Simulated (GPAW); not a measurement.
Computed results, one entry a study.

**STM contrast on stanene monolayer**

The cell holds 2 atoms: 2 Sn. Its edges and angles: a = 4.665 Å, b = 4.665 Å, c = 18.848 Å, α = 90.0°, β = 90.0°, γ = 120.0°. Vacuum lies along c.

| Property | Result |
| --- | --- |
| method | GPAW, PAW setups; slab in vacuum (and 1 further level or step) |
| program | GPAW 26.7.0 |
| settings of one run | mode pw, cutoff 400 eV, PBE, k mesh (9, 9), fermi-dirac smearing, smearing width 0.05 eV, nbands 200, dipole on, probe 6.8 Å, height 3.5 Å, vac 9 Å, STM (-2, -1, 1.5) V |
| cost | 2 runs, 2.7 min in all on 1 thread of INTEL XEON PLATINUM 8581C at 2.30GHz (Emerald Rapids), shared host (the runs of this entry) |
| notes | The slab is only 0.85 Å thick between its outer nuclei, so the values belong to this film more than to the surface of the bulk metal. The layer’s cell and atoms come from the relaxation; spin-orbit coupling and temperature are left out. |
| work function, both faces | 4.27 eV |
| dipole along the normal | 1.1e-4 e Å, near the numerical noise |
| corrugation at -2 V | 0.636 Å |
| corrugation at -1 V | 1.14 Å |
| corrugation at 1.5 V | 0.995 Å |

The corrugation at constant current is largest at -1 V, where the tip height varies by 1.1 Å over the cell. Negative sample bias images filled states, positive bias empty ones. The images are of Tersoff-Hamann type: an s-wave tip, no tip-sample forces, heights closer than in a microscope.

[Hosts, paths, dates, database ids (printed as entryN), source tags and the programs' standing remarks are cut or masked in the printed files.]
